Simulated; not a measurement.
# MoSSe/WS2 (heterobilayer): the gap up the ladder of methods

Wanted: a ladder of band gaps for MoSSe/WS2 (heterobilayer), cheapest first.

Method: density functionals, hybrids and G0W0, plane waves, PAW.

This is a report of a sequence of runs, with most program output left out.

## (1) Set-up

The cell holds 6 atoms: 1 Mo, 3 S, 1 Se and 1 W. Cell: a = 3.155 Å, b = 3.155 Å, c = 41.700 Å, α = 90.0°, β = 90.0°, γ = 120.0°. It derives from Mo1S1Se1. Regions: layer 1 (MoSSe), 3 atoms (1 Mo, 1 S and 1 Se); layer 2 (WS2), 3 atoms (1 W and 2 S). Vacuum lies along c.

The structure was relaxed with LDA. The runs that relaxed it are not among those shown. Spin-orbit coupling is left out unless a step names it. The Coulomb interaction is cut off across the vacuum.

## (2) LDA on the 9×9×1 mesh

The cheap functional maps the bands first; the places of the edges decide which points the dearer methods must see.

This step: DFT, LDA, plane waves, PAW; PAW set soft_1.

The input, input.yaml:

```yaml
crystal:
  lattice:
    - [3.1550065893, 0.0, 0.0]
    - [-1.5775032947, 2.7323158554, 0.0]
    - [0.0, 0.0, 41.7]
  atoms:
    - { symbol: Mo, position: [0.3333333333, 0.6666666667, 0.4301214285] }
    - { symbol: S, position: [0.6666666667, 0.3333333333, 0.4668163373] }
    - { symbol: Se, position: [0.6666666667, 0.3333333333, 0.3893680195] }
    - { symbol: W, position: [0.0, 0.0, 0.5734614976] }
    - { symbol: S, position: [0.3333333333, 0.6666666667, 0.6106319805] }
    - { symbol: S, position: [0.3333333333, 0.6666666667, 0.5362741724] }
  periodic: [true, true, false]
kpoints:
  mp_grid: { grid: [9, 9, 1] }
  band_path:
    path:
      - [0, 0, 0]
      - [0.5, 0, 0]
      - [0.3333333333333, 0.3333333333333, 0]
      - [0, 0, 0]
    npoints: 10
hamiltonian:
  xc: lda
  pseudopotentials: { kind: paw, paw: { folder: soft_1 }, xc_functional: pbe }
scf:
  occupations: { method: fermi_dirac, width: 0.02 }
  n_extra_bands: 6
output:
  eigenvalues: true
  forces: true
  stress: true
  write_density: true
  write_potential: true
  elf: true
  volumetric_format: npy
```

The run is started by

```sh
dft run input.yaml --threads 2 --pin off --max-ram 92160MiB --backend cuda --events-out ev --progress --plain --runs-dir out --devices 1 --max-vram 13GiB
```

Elapsed: 7.7 s, on 1 × NVIDIA H100 80GB HBM3 (shared by 6 runs) with 2 threads of AMD EPYC 7R13 (Zen 3), shared host; peak memory 1.1 GiB.

This step gave:

* filled bands: 31
* gap: 0.8764 eV
* valence top at: Γ
* conduction bottom at: k = (0.167, 0.167, 0.000)
* least direct gap: 1.578 eV
* cell height: 41.7 Å
* thickness between outer atoms: 9.227 Å
* ionisation potential (top face): 5.463 eV
* electron affinity (top face): 4.587 eV

The gap is indirect, with the least direct gap 0.70 eV higher.

## (3) LDA+SOC on the 9×9×1 mesh

Spin-orbit coupling can split or shift the edges; a non-collinear run measures by how much.

This step: DFT, LDA with spin-orbit coupling, plane waves, PAW; PAW set soft_1.

input.yaml, as its differences from that of step 2:

```diff
@@ -17,13 +17,16 @@
     path:
-      - [0, 0, 0]
-      - [0.5, 0, 0]
-      - [0.3333333333333, 0.3333333333333, 0]
-      - [0, 0, 0]
-    npoints: 10
+      - [0.0, 0.0, 0.0]
+      - [0.5, 0.0, 0.0]
+      - [0.3333333333, 0.3333333333, 0.0]
+      - [0.1666666667, 0.1666666667, 0.0]
+    npoints: 1
 hamiltonian:
   xc: lda
-  pseudopotentials: { kind: paw, paw: { folder: soft_1 }, xc_functional: pbe }
+  pseudopotentials: { kind: paw_fr, paw: { folder: soft_1 }, xc_functional: pbe }
 scf:
   occupations: { method: fermi_dirac, width: 0.02 }
-  n_extra_bands: 6
+  n_extra_bands: 12
+magnetization:
+  noncollinear: true
+  spin_orbit: true
 output:
@@ -32,5 +35 @@
   stress: true
-  write_density: true
-  write_potential: true
-  elf: true
-  volumetric_format: npy
```

Elapsed: 12 s, on 1 × NVIDIA H100 80GB HBM3 (shared by 6 runs) with 2 threads; peak memory 1.2 GiB.

Numbers from this step:

* gap: 0.8556 eV
* valence top at: Γ
* conduction bottom at: k = (0.167, 0.167, 0.000)
* least direct gap: 1.346 eV
* cell height: 41.7 Å
* thickness between outer atoms: 9.227 Å
* ionisation potential (top face): 5.450 eV
* electron affinity (top face): 4.594 eV

The gap stands −0.02 eV against LDA.

## (4) HSE06 on the 9×9×1 mesh

HSE06 mixes in a quarter of exact exchange at short range. Exchange couples all pairs of k points, which makes a full band path dear, so levels are read on the mesh and at chosen points.

This step: DFT, HSE06, plane waves, PAW; PAW set soft_1.

input.yaml, the sections that differ from step 3:

```yaml
hamiltonian:
  xc: hse06
  pseudopotentials: { kind: paw, paw: { folder: soft_1 } }
scf:
  occupations: { method: fixed }
  n_extra_bands: 6
output:
  eigenvalues: true
  write_density: true
  write_potential: true
  elf: true
  volumetric_format: npy
# crystal, kpoints: as in step 3
# magnetization: removed
```

Wall time 64 s (1 × NVIDIA H100 80GB HBM3 (shared by 6 runs) with 2 threads); peak memory 2.1 GiB.

This step gave:

```yaml
gap: 1.459 eV
valence_top_at: Γ
conduction_bottom_at: k = (0.167, 0.167, 0.000)
least_direct_gap: 2.037 eV
ionisation_potential_top_face: 5.647 eV
electron_affinity_top_face: 4.187 eV
```

The gap stands +0.58 eV against LDA.

## (5) G0W0@LDA, 9×9×1 mesh, 530 empty bands, screening to 75 eV, PAW set soft_1 files

G0W0 replaces the xc potential by the self-energy, built once from these orbitals. Only a window of levels is corrected, while the sums run over the empty bands that the input names. This step takes PAW set soft_1 files.

This step: G0W0 on LDA, plane waves, PAW; PAW set soft_1.

The input, input.yaml:

```yaml
crystal:
  lattice:
    - [3.1550065893, 0.0, 0.0]
    - [-1.5775032947, 2.7323158554, 0.0]
    - [0.0, 0.0, 41.7]
  atoms:
    - { symbol: Mo, position: [0.3333333333, 0.6666666667, 0.4301214285] }
    - { symbol: S, position: [0.6666666667, 0.3333333333, 0.4668163373] }
    - { symbol: Se, position: [0.6666666667, 0.3333333333, 0.3893680195] }
    - { symbol: W, position: [0.0, 0.0, 0.5734614976] }
    - { symbol: S, position: [0.3333333333, 0.6666666667, 0.6106319805] }
    - { symbol: S, position: [0.3333333333, 0.6666666667, 0.5362741724] }
  periodic: [true, true, false]
kpoints:
  mp_grid: { grid: [9, 9, 1] }
hamiltonian:
  xc: lda
  pseudopotentials: { kind: paw, paw: { folder: soft_1 }, xc_functional: pbe }
scf:
  occupations: { method: fixed }
  convergence: { dr2_threshold: 1.0e-10 }
gw:
  n_empty_bands: 530
  ecut_chi: 75.0
  qp_bands: [v2, c2]
  qp_kpoints: band_edges
  screening: { model: contour_deformation }
```

The job ended after 1.8 min (1 × NVIDIA H100 80GB HBM3 (shared by 6 runs) with 2 threads; peak memory 2.8 GiB).

Numbers from this step:

| Property | Result |
| --- | --- |
| bands summed | 561 |
| plane waves in the screening matrix | 515 |
| G0W0 gap on the mesh | 1.572 eV |
| k of the valence top | 0, 0, 0 |
| k of the conduction bottom | 0.1111, 0.2222, 0 |
| starting gap on the mesh | 0.9476 eV |
| least direct G0W0 gap on the computed points | 2.304 eV |

The gap on the mesh goes from 0.95 eV to 1.57 eV, a correction of +0.62 eV. Between the two edge states, bare exchange in place of the xc potential would open the gap by 4.96 eV, and correlation takes back 4.34 eV. The start differs from the 0.88 eV found before because this mesh misses an edge.

## (6) All levels together

Times are wall times on 1 × NVIDIA H100 80GB HBM3 (shared by 6 runs) with 2 threads of AMD EPYC 7R13 (Zen 3), shared host, good to a factor of about two. G0W0 rows are gaps on the mesh, lowered by the amount that the mesh misses the start's edges, a rough step that assumes the same correction there, and left as they are where G0W0 moved an edge. Each GW time includes its own self-consistent start, and the row with a band path holds that path's cost.

| level | mesh | empty bands, cutoff | gap (eV) | least direct gap (eV) | time |
| --- | --- | --- | --- | --- | --- |
| LDA | 9×9×1 | - | 0.88 | 1.58 | 7.7 s |
| LDA+SOC | 9×9×1 | - | 0.86 | 1.35 | 12 s |
| HSE06 | 9×9×1 | - | 1.46 | 2.04 | 64 s |
| G0W0@LDA | 9×9×1 | 530, 75 eV | 1.50 | - | 1.8 min |

## (7) Summary of results

```json
{
 "LDA": "0.88 eV",
 "LDA+SOC": "0.86 eV",
 "HSE06": "1.46 eV",
 "G0W0@LDA": "1.50 eV (561 bands)",
 "how G0W0 is read": "gap on the mesh, lowered by the amount that the mesh misses the start's edges, a rough step that assumes the same correction there",
 "known limits": "not at the basis limit; coarse mesh for a sheet; no spin-orbit coupling"
}
```

**Reading.** The lowest rung within 0.25 eV of G0W0@LDA is HSE06 (1.46 eV). Of the functionals, HSE06 lies nearest G0W0@LDA (−0.04 eV). Spin-orbit coupling changes the LDA gap by −0.02 eV; only rows marked SOC hold it. Bands and cutoff are finite, so the gap is not at the basis limit. The miss can reach some tenths of an eV and take either sign; the mesh is an error of its own. The mesh in the plane is coarse for a sheet; gap and any exciton binding can still move on denser ones.

[Paths, hosts, dates, memory and timing lines, banners, echoed tables and standing remarks are left out of the program output.]

[Logs are printed without paths, hosts, clocks, repeated set-up lines and the standing remarks that a program may print on its own settings, such as how far it seeks lower states.]

[Runs of the session that timed out or met a known fault of the program may be left out.]

[Cells called generated may have been cut or substituted from an entry of the Crystallography Open Database or the Materials Project.]

[Hosts, paths, dates, database ids (printed as entryN), source tags and the programs' standing remarks are cut or masked in the printed files.]
